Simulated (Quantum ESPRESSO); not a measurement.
# GaN, rock salt: band edges under a change of volume

How fast do the gaps move when the cell is scaled evenly? The symmetry of the cell is held, so distortions that would lower it, which this phase may prefer, aren't tested.

Calculated with Quantum ESPRESSO 7.5, PBEsol, PseudoDojo 0.4.1 norm-conserving potentials, cutoff 1170 eV, Fermi–Dirac smearing 0.02 eV, k-mesh 11×11×11, no spin polarisation, no spin-orbit coupling.

Reference cell, relaxed at zero pressure with PBEsol (Fm-3m): a = 2.9853 Å, b = 2.9853 Å, c = 2.9853 Å, α = 60.00°, β = 60.00°, γ = 60.00°.

```
atom       x       y       z
  Ga  0.0000  0.0000  0.0000
   N  0.5000  0.5000  0.5000
```

Levels are read on the k-mesh and along lines from Γ to X = (0.5, 0, 0.5), L = (0.5, 0.5, 0.5), K = (0.375, 0.375, 0.75) and W = (0.5, 0.25, 0.75) in the reciprocal basis of this cell (the letters only name these points), and count from the highest filled level.

```
ln(V/V0)  gap (eV)  direct gap at Γ (eV)  lowest empty at X (eV)
 −0.0619     0.950                 3.601                   0.950
 −0.0408     0.810                 3.320                   0.810
 −0.0202     0.676                 3.051                   0.676
  0.0000     0.548                 2.794                   0.548
  0.0392     0.305                 2.311                   0.305
  0.0583     0.191                 2.085                   0.191
```

**Question.** Fit the lowest empty level at X and give it at ln(V/V0) = 0.0198, a row left out above.

A straight line through the 6 rows: the means are −0.004233 for ln(V/V0) and 0.58 for the level, Σ(Δx)² = 0.01073 and ΣΔxΔy = −0.06768, so the slope is −0.06768/0.01073 = −6.3067 and the intercept 0.58 − (−6.3067)(−0.004233) = 0.5533.

The slope is the volume deformation potential of this gap, −6.31 eV, as a mean over the range. The line gives 0.428 eV. The run itself gives 0.424 eV, so the estimate misses by 0.004 eV; the fitted rows themselves lie up to 0.006 eV off the law.

The gap lies below the direct one at Γ in every row. Semilocal functionals give gaps that are too small, and the error differs from valley to valley, so the order of close valleys can be wrong too.

Measured cost of this study's runs, whether or not they are used above (Quantum ESPRESSO's pw.x, PBEsol, GaN, 2 atoms, k-mesh 11×11×11, cutoff 1170.1 eV), all on 4 MPI ranks of Arm Neoverse V2, shared host:

| run | runs | wall time |
| --- | --- | --- |
| cell relaxation | 1 | 12 s |
| relaxation of atoms and bands at fixed density | 7 | 7 to 7.5 s each |

[Logs are printed without paths, hosts, clocks, repeated set-up lines and the standing remarks that a program may print on its own settings, such as how far it seeks lower states.]
